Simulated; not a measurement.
# The complex V_N-V_Al in AlN (F-43m) at charge −1, part 2 of 3

Wanted: the geometry of V_N-V_Al at charge −1 in AlN (F-43m), and the states that it brings. We take a cell of 54 host atoms with 1 N and 1 Al taken out.

Plane-wave PAW DFT, r2SCAN, HSE06 and PBE0; relaxation and single points of a defect supercell at fixed charge in a uniform background.

So far: The structure; Relaxation, r2SCAN.

**3. Relaxation, HSE06**

Level of this step: plane-wave PAW DFT, HSE06; relaxation of all atoms of a supercell at fixed charge in a uniform background; PAW set soft_1.

A change of functional changes the forces, most of all where a carrier localises, so the structure is relaxed again under HSE06.

Input file qm1_M1.hrelax/input.yaml:

```yaml
crystal:
  checkpoint: "../qm1_M1.relax.run"
  host: checkpoint
total_charge: -1
basis:
  ecutwfc: 420
  xc_grid: 2
hamiltonian:
  xc: hse06
  pseudopotentials: { kind: paw, paw: { folder: soft_1 } }
kpoints:
  mp_grid: { grid: [1, 1, 1], shift: [0.25, 0.25, 0.25] }
magnetization:
  spin_polarized: true
  initial_magnetization: 1
  spin_locking: { lock_magnetization: hard }
scf:
  occupations: { method: fixed }
  max_iter: 100
output:
  forces: true
  charged_corrections:
    epsilon: 4.64
    static_epsilon: 8.51
    defect_position: [0.375, 0.375, 0.541667]
relax:
  f_tol: 0.03
  max_steps: 40
  escape_saddle: false
checkpoint:
  write: "../qm1_M1.hrelax.run"
  compress: false
  write_wavefunctions: true
  write_every: 100000
```

The run is started by

```console
> dft run input.yaml --threads 8 --pin off --max-ram 18841MiB --backend cpu --events-out ev --progress --plain --runs-dir out
```

Numbers of over 12 decimals in the logs are rounded to 6 here.

The log of the run:

```text
[...]
Warning: kpoints.mp_grid.shift: disabling space-group detection — at a shift other than 0 and half a step a hybrid functional's run that is held to the crystal's symmetry can end above its lowest state, and by default nothing tells of it, so the full k-mesh [...]
crystal.checkpoint: the structure is that of <dir>, a `relax` run, at its step 5: its result, under r2scan at a charge of -1 e; 52 atoms read, 2 with a starting moment; this deck's functional is hse06; [...]
exact exchange: scf.exx.singularity resolves to wigner_seitz, which cuts the screened interaction at the faces of the exchange supercell's Wigner-Seitz cell, so that each pair interacts once, at the shortest of its separations (the periodic images that this [...]
[...]
davidson cushion auto → on  (no smearing: the cushion is to keep the highest requested band from converging to the state above it; pin scf.eigensolver.cushion to override)
Crystal: 52 atoms, lattice volume = 563.102 Å³
Basis set: ecut = 420 eV, 10969 PW (Γ), exchange–correlation on 128×128×128 points (8 copies of the dense FFT grid, shifted against one another)
Bands: 157, of which v1, the nominal top of the filled ones, is band 105 counted from 1 (104 counted from 0)
Symmetry: 1 space group operations
k-points: 1
[...]
Starting moments: Σ|m| = 1 μB on 2 of 52 sites
[...]
SCF iter  22: F=-24012.091742 eV  HF=-24012.091742 eV  |F-HF|=2.53e-8  |Δ(HF+E_count)|=   2.00e-8  Δρ=1.96e-6 (↑4.50e-7 ↓1.96e-6)  dr2=3.43e-8  dr2_m=5.35e-9  M=1.000 μB ∫|m|=1.121 μB  ethr=1.33e-10  ⟨swp⟩=3.0  Hψ=697  notcnv=0
SCF 1 converged in 22 iterations: F = -24012.091742 eV  dr2 = 3.43e-8
[...]
Starting moments: Σ|m| = 1 μB on 2 of 52 sites; this step starts from the density that it was given
[...]
Exchange kernel: α = 0.2500, screened, ω = 0.2079 Å⁻¹, Wigner–Seitz truncation, v(0) = 812.2802 eV·Å³, q-mesh 1×1×1, nearest image of the exchange supercell L = 9.27 Å, pair-density grid 40×40×40, without the augmentation charges, whose exchange is taken in [...]
Frozen-core exchange: fock
[...]
SCF iter   7: F=-24023.734884 eV  HF=-24023.734885 eV  |F-HF|=1.71e-6  |Δ(HF+E_count)|=   3.10e-5  Δρ=6.38e-5 (↑6.38e-5 ↓4.10e-5)  dr2=1.11e-5  dr2_m=1.29e-5  M=1.000 μB ∫|m|=1.216 μB  ethr=3.68e-8  ⟨swp⟩=4.0  Hψ=807  notcnv=0
SCF 2 stopped early in 7 iterations: F = -24023.734884 eV  dr2 = 1.11e-5
  Residual-converged pass: ⟨swp⟩=3.5  Hψ=797  notcnv=0  max |occ|·‖R‖ = 4.1e-6 eV (tolerance 6.7e-6 eV)  dr2=1.14e-5  dr2_m=1.30e-5  dr2_onsite=2.44e-6  max |Δocc| = 0.0e0
hybrid outer 1: dexx = +1.042e-1 eV, tail = 8.10e-5 eV
SCF iter   1: F=—  HF=-24023.734441 eV  |F-HF|=—  |Δ(HF+E_count)|=         —  Δρ=2.24e-5 (↑2.24e-5 ↓1.94e-5)  dr2=5.52e-6  dr2_m=1.40e-6  M=1.000 μB ∫|m|=1.217 μB  β_m=0.30  ethr=1.94e-7  ⟨swp⟩=3.0  Hψ=705  notcnv=0
[...]
SCF iter   6: F=-24023.734444 eV  HF=-24023.734444 eV  |F-HF|=6.46e-8  |Δ(HF+E_count)|=   4.26e-8  Δρ=3.31e-6 (↑1.50e-6 ↓3.31e-6)  dr2=9.65e-8  dr2_m=1.87e-8  M=1.000 μB ∫|m|=1.217 μB  ethr=2.60e-10  ⟨swp⟩=5.0  Hψ=844  notcnv=0  defer=4
SCF 3 converged in 6 iterations: F = -24023.734444 eV  dr2 = 9.65e-8
[...]
hybrid outer 2: dexx = +5.393e-6 eV, tail = 2.43e-7 eV, Δε = 2.66e-3 eV (about 2.24e-4 eV left of the loop's levels), ΔF = 3.07e-3 eV/Å (tail 6.21e-4)
WARN: the filled states extend beyond the cell (their overlap across the Brillouin zone is 0.272, against 0 in a metal and nearly 1 for localised states). With one k-point a hybrid's gap, moments and forces can then be wrong. [...]
this state was not tested for a lower state beside it, because the functional holds exact exchange (a hybrid, or Hartree-Fock), whose exchange loop this test does not read (fock_operator); [...]
relax step   1: F+E_penalty+E_count = -24023.73444369 eV  Δ(F+E_penalty+E_count) = +0.000e0 eV  max|allowed force component| = 1.251e-1 eV/Å  Δτ_max = 0.0000 Å  (35 SCF iters, accepted)
[...]
relax step   2: F+E_penalty+E_count = -24023.73813283 eV  Δ(F+E_penalty+E_count) = -3.689e-3 eV  max|allowed force component| = 1.021e-1 eV/Å  Δτ_max = 0.0094 Å  (11 SCF iters, dr2 threshold 9.78e-7 eV, accepted)
relax step   3: F+E_penalty+E_count = -24023.74313738 eV  Δ(F+E_penalty+E_count) = -5.005e-3 eV  max|allowed force component| = 1.275e-1 eV/Å  Δτ_max = 0.0413 Å  (14 SCF iters, accepted)
relax step   4: F+E_penalty+E_count = -24023.74742322 eV  Δ(F+E_penalty+E_count) = -4.286e-3 eV  max|allowed force component| = 6.135e-2 eV/Å  Δτ_max = 0.0205 Å  (12 SCF iters, dr2 threshold 1.08e-5 eV, accepted)
[...]
relax step   5: F+E_penalty+E_count = -24023.74874604 eV  Δ(F+E_penalty+E_count) = -1.323e-3 eV  max|allowed force component| = 2.304e-2 eV/Å  Δτ_max = 0.0048 Å  (12 SCF iters, accepted)
hybrid SCF converged: 2 outer / 12 inner (+0 warm-up), last move |dexx| = 2.38e-8 eV, tail = 1.81e-8 eV
Magnetization: 1.0000 μB (105.0000 up, 104.0000 down)
Absolute magnetization: 1.1939 μB (∫|ρ↑−ρ↓|, with the PAW one-centre terms)
[...]
Per-site moments (μB) at R_I (Å): [(1.5079671183210378e-5, 0.777929), (-0.00136377, 0.774527), (-2.4024831374485923e-5, 0.774527), [... 49 left out ...]
Free energy (F): -24023.748746 eV
[...]
Internal energy: -24023.748746 eV  (E = F + TS)
E sigma→0 (E₀):  -24023.748746 eV
Fermi energy:    7.192028 (↑ 6.963782, ↓ 7.192028) eV
[...]
--- Forces (eV/Å), atoms counted from 1 ---
  atom   1  Al    -0.00092132     0.00211196     0.00336240
  atom   2  N     -0.00321868     0.01165203    -0.00314162
  [... 9 atoms left out ...]
  atom  12  N      0.00605353    -0.00953356    -0.01128050
  [... 4 atoms left out ...]
  atom  17  Al    -0.01899712     0.01637510    -0.02304187
  [... 6 atoms left out ...]
  atom  24  N     -0.00137323     0.00832979    -0.00057447
  [... 2 atoms left out ...]
  atom  27  Al     0.01373874     0.00663349     0.01006952
  atom  28  N     -0.00527151     0.01131996     0.00527088
  [... 2 atoms left out ...]
  atom  31  Al    -0.00837579     0.00745221    -0.01382451
  [... 1 atom left out ...]
  atom  33  Al     0.00051326    -0.02247969    -0.00828856
  [... 4 atoms left out ...]
  atom  38  N      0.00504878     0.00532560    -0.00080053
  [... 4 atoms left out ...]
  atom  43  Al     0.00112802    -0.00622001    -0.00323388
  [... 1 atom left out ...]
  atom  45  Al    -0.01294195     0.00645998     0.00618791
  [... 7 atoms left out ...]
  max |Σ_I F_I| component: 9.86e-5 eV/Å
--- Charged-cell corrections in eV (Makov–Payne, q = -1.000 e, ε = 8.510) ---
[...]
E_corr1          = +0.295917  (monopole, q²α_M/2εL)
[...]
--- Band table (eV) ---
[...]
guard bands above this table: 15 of the run's 157 bands. The solve was not asked for them (output.publish_guard_bands: true or output.eigenvalues: true publishes all)
--- Relaxed structure (5 steps of the walk, 5 accepted, 0 SCFs on fresh bases) ---
  F+E_penalty+E_count = -24023.74874604 eV   max|allowed force component| = 2.304e-2 eV/Å
  atoms:
    - { symbol: Al, position: [-0.000228, 0.001416, -0.000872], spin: 0.0 }
    - { symbol: N, position: [0.082265, 0.083774, 0.085036], spin: 0.0 }
    [... 9 atoms left out ...]
    - { symbol: N, position: [0.063986, 0.422423, 0.756412], spin: 0.375 }
    [... 4 atoms left out ...]
    - { symbol: Al, position: [0.004206, 0.661185, 0.667871], spin: 0.0 }
    [... 6 atoms left out ...]
    - { symbol: N, position: [0.426646, 0.051538, 0.761745], spin: 0.625 }
    [... 2 atoms left out ...]
    - { symbol: Al, position: [0.334358, 0.337725, 0.333203], spin: 0.0 }
    - { symbol: N, position: [0.424237, 0.422938, 0.757602], spin: 0.0 }
    [... 2 atoms left out ...]
    - { symbol: Al, position: [0.336063, 0.660299, 0.334599], spin: 0.0 }
    [... 1 atom left out ...]
    - { symbol: Al, position: [0.334690, 0.659297, 0.669344], spin: 0.0 }
    [... 4 atoms left out ...]
    - { symbol: N, position: [0.747296, 0.087332, 0.416178], spin: 0.0 }
    [... 4 atoms left out ...]
    - { symbol: Al, position: [0.661173, 0.338625, 0.332234], spin: 0.0 }
    [... 1 atom left out ...]
    - { symbol: Al, position: [0.660354, 0.336562, 0.668874], spin: 0.0 }
    [... 7 atoms left out ...]
```

Elapsed: 4.6 min, on 8 threads of Arm Neoverse V2, shared host; peak memory 2.1 GiB.

The steps of the relaxation:

| step | energy less that of the first step (eV) | largest force component (eV/Å) |
| --- | --- | --- |
| 1 | 0.0000 | 0.1251 |
| 2 | -0.0037 | 0.1021 |
| 3 | -0.0087 | 0.1275 |
| 4 | -0.0130 | 0.0613 |
| 5 | -0.0143 | 0.0230 |

The atoms that moved most (Å):

| atom | dx | dy | dz | length |
| --- | --- | --- | --- | --- |
| N12 | -0.020 | 0.017 | 0.019 | 0.033 |
| N24 | -0.014 | 0.019 | -0.014 | 0.027 |
| Al19 | 0.013 | 0.012 | -0.015 | 0.023 |
| Al39 | -0.012 | 0.014 | 0.012 | 0.022 |
| Al7 | -0.010 | -0.013 | 0.012 | 0.020 |
| Al23 | -0.007 | -0.013 | -0.013 | 0.019 |
| Al11 | 0.013 | 0.006 | 0.011 | 0.018 |
| Al17 | -0.009 | 0.007 | -0.014 | 0.018 |

The largest force component ends at 0.0230 eV/Å, within the tolerance of 0.03 eV/Å. The energy fell by 0.01 eV.

The atoms nearest to the centre after the run:

| atom | distance (Å) |
| --- | --- |
| Al31 | 2.339 |
| Al27 | 2.350 |
| Al43 | 2.351 |
| N12 | 2.517 |
| N28 | 2.533 |
| N24 | 2.609 |
| Al33 | 3.190 |
| Al17 | 3.191 |
| N38 | 3.203 |
| N22 | 3.204 |
| Al45 | 3.205 |
| Al11 | 3.214 |
| N10 | 3.220 |
| N16 | 3.222 |
| N44 | 3.223 |
| N32 | 3.223 |

(Continued in part 3 of 3.)

[Logs are printed without paths, hosts, clocks, repeated set-up lines and the standing remarks that a program may print on its own settings, such as how far it seeks lower states.]

[Hosts, paths, dates, database ids (printed as entryN), source tags and the programs' standing remarks are cut or masked in the printed files.]

[A defect's name tells the site on which it was built; relaxed atoms can leave that site.]

[For some hosts the program warned that the k-mesh of the response run may be too coarse for force constants and the static dielectric constant; such warnings are not shown here.]
